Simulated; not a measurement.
# What other settings do to the phonons of BiN (model cell, started as CsCl type), part 2 of 2

Wanted: the effect of changed and faulty phonon settings on BiN (model cell, started as CsCl type).

DFT PBEsol, scalar-relativistic, plane waves, PAW.

So far, highest frequency on the path or at a solved wavevector (cm⁻¹): step 3 (phonons on a q mesh) 321.

The structure was built from a prototype and need not be the compound's stable phase.

### Step 5. Test: SCF threshold 1e-07 eV

The change under test: SCF threshold 1e-07 eV. Left out, the threshold of a response run is 1e-10 eV or tighter, since second derivatives need a tighter ground state than energies do; the typed value is looser. Against the base run the input also has a 2×2×2 q mesh.

input.yaml

```yaml
crystal:
  lattice:
    - [3.1375731501, 0.0, 0.0]
    - [0.0, 3.1375731501, 0.0]
    - [0.0, 0.0, 3.1375731501]
  atoms:
    - { symbol: Bi, position: [0.0, 0.0, 0.0] }
    - { symbol: "N", position: [0.5, 0.5, 0.5] }
kpoints:
  mp_grid: { grid: [16, 16, 16] }
hamiltonian:
  xc: pbesol
scf:
  occupations: { method: methfessel_paxton, width: 0.2 }
  convergence: { dr2_threshold: 1.0e-07 }
output:
  eigenvalues: true
phonons:
  method: dfpt
  qmesh: [2, 2, 2]
  temperatures: { t_max: 1000, t_step: 50 }
  qpath:
    path:
      - [[0.0, 0.0, 0.0], [0.0, 0.5, 0.0], [0.5, 0.5, 0.0], [0.0, 0.0, 0.0], [0.5, 0.5, 0.5], [0.0, 0.5, 0.0]]
      - [[0.5, 0.5, 0.5], [0.5, 0.5, 0.0]]
    npoints: 10
```

Started as:

```
$ dft run input.yaml --threads 4 --pin off --max-ram 7168MiB --backend cpu --events-out ev --progress --plain --runs-dir out
```

Numbers of over 12 decimals in the logs are rounded to 6 here.

Log:

```text
[...]
Crystal: 2 atoms, lattice volume = 30.887 Å³
Basis set: ecut = 420 eV, 619 PW (Γ), exchange–correlation on 48×48×48 points (8 copies of the dense FFT grid, shifted against one another)
Bands: 14, of which v1, the nominal top of the filled ones, is band 10 counted from 1 (9 counted from 0)
Symmetry: 48 space group operations
k-points: 165 of 4096
[...]
SCF iter   1: F=—  HF=-12618.040732 eV  |F-HF|=—  |Δ(HF+E_count)|=         —  Δρ=1.74e-2  dr2=1.23e-1  ethr=1.77e-3  ⟨swp⟩=5.0  Hψ=11301  notcnv=0
[...]
SCF iter   6: F=-12618.014531 eV  HF=-12618.014532 eV  |F-HF|=3.04e-8  |Δ(HF+E_count)|=   1.89e-7  S|Δr|=    0.00e0  Δρ=1.11e-5  dr2=3.66e-8  ethr=5.00e-10  ⟨swp⟩=7.1  Hψ=15235  notcnv=0
SCF 1 converged in 6 iterations: F = -12618.014531 eV  dr2 = 3.66e-8
[...]
SCF iter   2: F=-12618.014531 eV  HF=-12618.014532 eV  |F-HF|=5.12e-9  |Δ(HF+E_count)|=   1.64e-8  S|Δr|=    0.00e0  Δρ=4.58e-6  dr2=6.73e-9  ethr=1.98e-10  ⟨swp⟩=6.0  Hψ=8930  notcnv=0
SCF 2 converged in 2 iterations: F = -12618.014531 eV  dr2 = 6.73e-9
[...]
SCF converged after 6 iterations
[...]
Free energy (F): -12618.014531 eV
[...]
Internal energy: -12618.012260 eV  (E = F + TS)
E sigma→0 (E₀):  -12618.013964 eV
Entropy (-TS):   -0.002272 eV (-1.136 meV/atom)
Fermi energy:    14.075526 eV
[...]
--- Band table (eV; the first three rows and the last of 165) ---
  k-point 0: bands = [... 6 lower, 5.8743, 12.1077, 12.1077, 12.1077, 21.4127, 21.4127, 21.4127, 21.4203]
  k-point 1: bands = [... 6 lower, 5.7756, 12.0813, 12.1538, 12.1538, 20.4387, 21.3493, 21.3493, 21.4557]
  k-point 2: bands = [... 6 lower, 5.4828, 12.0266, 12.2888, 12.2888, 19.4159, 21.1599, 21.1599, 21.5619]
  k-point 164: bands = [... 6 lower, 6.9238, 11.4894, 11.4894, 11.4894, 12.1666, 12.1666, 12.1666, 27.6493]
[...]
ASR residual: 1.197e-2 → 0.000e0 eV/Å²; symmetrization residual: 2.575e-7 eV/Å²
  ASR residual per site (eV/Å²): 2.26e-3 1.20e-2
  Γ frequencies (cm⁻¹): -249.67 -249.67 -249.67 0.00 0.00 0.00
--- Phonons (arbitrary-q DFPT): 4 irreducible q on the 2×2×2 mesh ---
[...]
interpolated dispersion: 62 rows × 6 modes
[...]
```

The job ended after 64 s (4 threads of Arm Neoverse V2, shared host; peak memory 1.1 GiB).

This step gave:

```yaml
sum_rule_residual_before_enforcement: 0.01197 eV/Å²
```

Frequencies (cm⁻¹) solved at each irreducible wavevector; negative means imaginary. Frequencies by wavevector, by row:

| q in reciprocal lattice units | star | mode 1 | mode 2 | mode 3 | mode 4 | mode 5 | mode 6 |
| --- | --- | --- | --- | --- | --- | --- | --- |
| 0 0 0 | 1 | -249.7 | -249.7 | -249.7 | 0 | 0 | 0 |
| 0 0 -0.5 | 3 | -62.1 | -62.1 | 79.9 | 79.9 | 166.3 | 320.7 |
| 0 -0.5 -0.5 | 3 | -255.5 | -255.5 | -228.5 | -89.9 | 142 | 142 |
| -0.5 -0.5 -0.5 | 1 | 116.8 | 116.8 | 116.8 | 303.8 | 303.8 | 303.8 |

Patterns of degenerate modes are one choice out of their space. Modes at Γ, with each element's share of the kinetic energy (negative means imaginary):

| mode | frequency (cm⁻¹) | symmetry | Bi % | N % |
| --- | --- | --- | --- | --- |
| 1 | -249.7 | T1u | 6 | 94 |
| 2 | -249.7 | T1u | 6 | 94 |
| 3 | -249.7 | T1u | 6 | 94 |
| 4 | 0.0 | acoustic | 94 | 6 |
| 5 | 0.0 | acoustic | 94 | 6 |
| 6 | 0.0 | acoustic | 94 | 6 |

With SCF threshold 1e-07 eV the modes at Γ move by less than 0.1 cm⁻¹.

### Step 6. Test: a typed displacement of 0.002 Å

The change under test: a typed displacement of 0.002 Å. A short step drowns in force noise and a long one picks up anharmonic terms. Against the base run the input also has finite displacements, to which this key belongs, in place of linear response, in a 2×2×2 supercell.

input.yaml, as its differences from that of step 5:

```diff
@@ -14,3 +14,2 @@
   occupations: { method: methfessel_paxton, width: 0.2 }
-  convergence: { dr2_threshold: 1.0e-07 }
 output:
@@ -18,4 +17,4 @@
 phonons:
-  method: dfpt
-  qmesh: [2, 2, 2]
+  method: fd
+  supercell: [2, 2, 2]
   temperatures: { t_max: 1000, t_step: 50 }
@@ -26 +25,2 @@
     npoints: 10
+  amplitude: 0.002
```

Log:

```text
[...]
Crystal: 16 atoms, lattice volume = 247.099 Å³
Basis set: ecut = 420 eV, 4801 PW (Γ), exchange–correlation on 90×90×90 points (8 copies of the dense FFT grid, shifted against one another)
Bands: 95, of which v1, the nominal top of the filled ones, is band 80 counted from 1 (79 counted from 0)
Symmetry: 384 space group operations
k-points: 35 of 512
[...]
SCF iter   1: F=—  HF=-100944.116252 eV  |F-HF|=—  |Δ(HF+E_count)|=         —  Δρ=7.22e-8  dr2=1.23e-11  ethr=1.00e-12  ⟨swp⟩=3.0  Hψ=8612  notcnv=0
[...]
SCF iter   2: F=-100944.116252 eV  HF=-100944.116252 eV  |F-HF|=4.37e-11  |Δ(HF+E_count)|=  8.73e-11  S|Δr|=    0.00e0  Δρ=3.17e-8  dr2=2.42e-12  ethr=1.00e-12  ⟨swp⟩=3.8  Hψ=8546  notcnv=0
SCF 1 converged in 2 iterations: F = -100944.116252 eV  dr2 = 2.42e-12
[...]
Crystal: 2 atoms, lattice volume = 30.887 Å³
Basis set: ecut = 420 eV, 619 PW (Γ), exchange–correlation on 48×48×48 points (8 copies of the dense FFT grid, shifted against one another)
Bands: 14, of which v1, the nominal top of the filled ones, is band 10 counted from 1 (9 counted from 0)
Symmetry: 48 space group operations
k-points: 165 of 4096
[...]
SCF iter   2: F=-12618.014532 eV  HF=-12618.014532 eV  |F-HF|=8.73e-11  |Δ(HF+E_count)|=   8.80e-6  S|Δr|=    0.00e0  Δρ=7.66e-7  dr2=1.11e-10  ethr=1.18e-12  ⟨swp⟩=7.7  Hψ=11450  notcnv=0
SCF 2 converged in 2 iterations: F = -12618.014532 eV  dr2 = 1.11e-10
[...]
Symmetry: 6 space group operations
k-points: 65 of 512 (time reversal used)
[...]
SCF iter   7: F=-100944.116243 eV  HF=-100944.116243 eV  |F-HF|=1.46e-11  |Δ(HF+E_count)|=  1.46e-11  S|Δr|=    0.00e0  Δρ=1.40e-8  dr2=9.04e-13  ethr=1.00e-12  ⟨swp⟩=6.1  Hψ=27060  notcnv=0
SCF 3 converged in 7 iterations: F = -100944.116243 eV  dr2 = 9.04e-13
Symmetry: 4 space group operations
k-points: 105 of 512 (time reversal used)
[...]
SCF iter   7: F=-100944.116252 eV  HF=-100944.116252 eV  |F-HF|=1.46e-11  |Δ(HF+E_count)|=  2.91e-11  S|Δr|=    0.00e0  Δρ=1.42e-8  dr2=4.61e-13  ethr=1.00e-12  ⟨swp⟩=6.1  Hψ=42962  notcnv=0
SCF 4 converged in 7 iterations: F = -100944.116252 eV  dr2 = 4.61e-13
[...]
SCF converged after 2 iterations
[...]
Free energy (F): -100944.116252 eV
[...]
Internal energy: -100944.098067 eV  (E = F + TS)
E sigma→0 (E₀):  -100944.111706 eV
Entropy (-TS):   -0.018185 eV (-1.137 meV/atom)
Fermi energy:    14.075435 eV
[...]
--- Band table (eV; the first three rows and the last of 35) ---
  k-point 0: bands = [... 76 lower, 13.6460, 13.6460, 13.6460, 13.6460, 13.7686, 13.7686, 13.7686, 14.5419, ... 11 higher]
  k-point 1: bands = [... 76 lower, 13.6508, 13.6508, 13.6567, 13.7626, 13.7626, 14.1617, 14.1617, 14.3103, ... 11 higher]
  k-point 2: bands = [... 76 lower, 13.6448, 13.6634, 13.6634, 13.7145, 13.7145, 13.7492, 13.7492, 14.8850, ... 11 higher]
  k-point 34: bands = [... 76 lower, 13.3234, 13.3234, 13.3234, 13.3234, 17.0809, 17.0809, 17.0809, 17.0809, ... 11 higher]
--- Phonons: 2 displaced members + reference (amplitude 0.002 Å, Σ member SCF iterations 14) ---
  symmetry images taken by strict's conditions (phonons.symmetry_images: auto; settled by no image being taken that strict refuses)
  ASR residual: 9.682e-5 → 0.000e0 eV/Å²; symmetrization residual: 2.887e-6 eV/Å²
  largest component of a force at the reference: 2.6e-28 eV/Å
  ASR residual per site (eV/Å²): 4.47e-5 9.68e-5
  Γ frequencies (cm⁻¹): -249.68 -249.68 -249.68 0.00 0.00 0.00
[...]
```

Run time: 91 s. Hardware: 4 threads; peak memory 2.1 GiB; 6 min of CPU time.

This step gave:

| Item | Value |
| --- | --- |
| atoms in the supercell | 16 |
| sum-rule residual before enforcement | 9.68e-5 eV/Å² |

Patterns of degenerate modes are one choice out of their space. Modes at Γ, with each element's share of the kinetic energy (negative means imaginary):

| mode | frequency (cm⁻¹) | symmetry | Bi % | N % |
| --- | --- | --- | --- | --- |
| 1 | -249.7 | T1u | 6 | 94 |
| 2 | -249.7 | T1u | 6 | 94 |
| 3 | -249.7 | T1u | 6 | 94 |
| 4 | 0.0 | acoustic | 94 | 6 |
| 5 | 0.0 | acoustic | 94 | 6 |
| 6 | 0.0 | acoustic | 94 | 6 |

With finite displacements and a typed displacement of 0.002 Å in place of linear response, the modes at Γ move by less than 0.1 cm⁻¹.

### Step 7. What came out

| Property | Result |
| --- | --- |
| highest optical mode at the zone centre (no LO-TO term), base | -250 cm⁻¹ |
| lowest optical zone-centre mode, base | -250 cm⁻¹ |
| highest optical mode at the zone centre (no LO-TO term), SCF threshold 1e-07 eV | -250 cm⁻¹ |
| lowest optical zone-centre mode, SCF threshold 1e-07 eV | -250 cm⁻¹ |
| highest optical mode at the zone centre (no LO-TO term), a typed displacement of 0.002 Å | -250 cm⁻¹ |
| lowest optical zone-centre mode, a typed displacement of 0.002 Å | -250 cm⁻¹ |

**Reading.** Of the tests that ran, the largest move (36.0 cm⁻¹) comes with a larger cell. With a larger cell the modes at Γ move by up to 36.0 cm⁻¹, and the result is not to be trusted. With SCF threshold 1e-07 eV the modes at Γ move by less than 0.1 cm⁻¹. With finite displacements and a typed displacement of 0.002 Å in place of linear response, the modes at Γ move by less than 0.1 cm⁻¹. The base run itself has imaginary modes: it ran to its end, but the structure is not a minimum. With no gap, or one that is small against the smearing, the frequencies hang on the k mesh and the smearing, most of all near Kohn anomalies. Spin-orbit coupling is left out, which can matter for the heavy elements here. A phonon run warned that its eigensolver left some bands unconverged in a pass. The starting cell was built on a prototype and not taken from a measurement, so the phase need not exist. These are harmonic frequencies at zero temperature: anharmonic shifts, linewidths and thermal expansion are left out.

[Logs are printed without paths, hosts, clocks, repeated set-up lines and the standing remarks that a program may print on its own settings, such as how far it seeks lower states.]

[Hosts, paths, dates, database ids (printed as entryN), source tags and the programs' standing remarks are cut or masked in the printed files.]
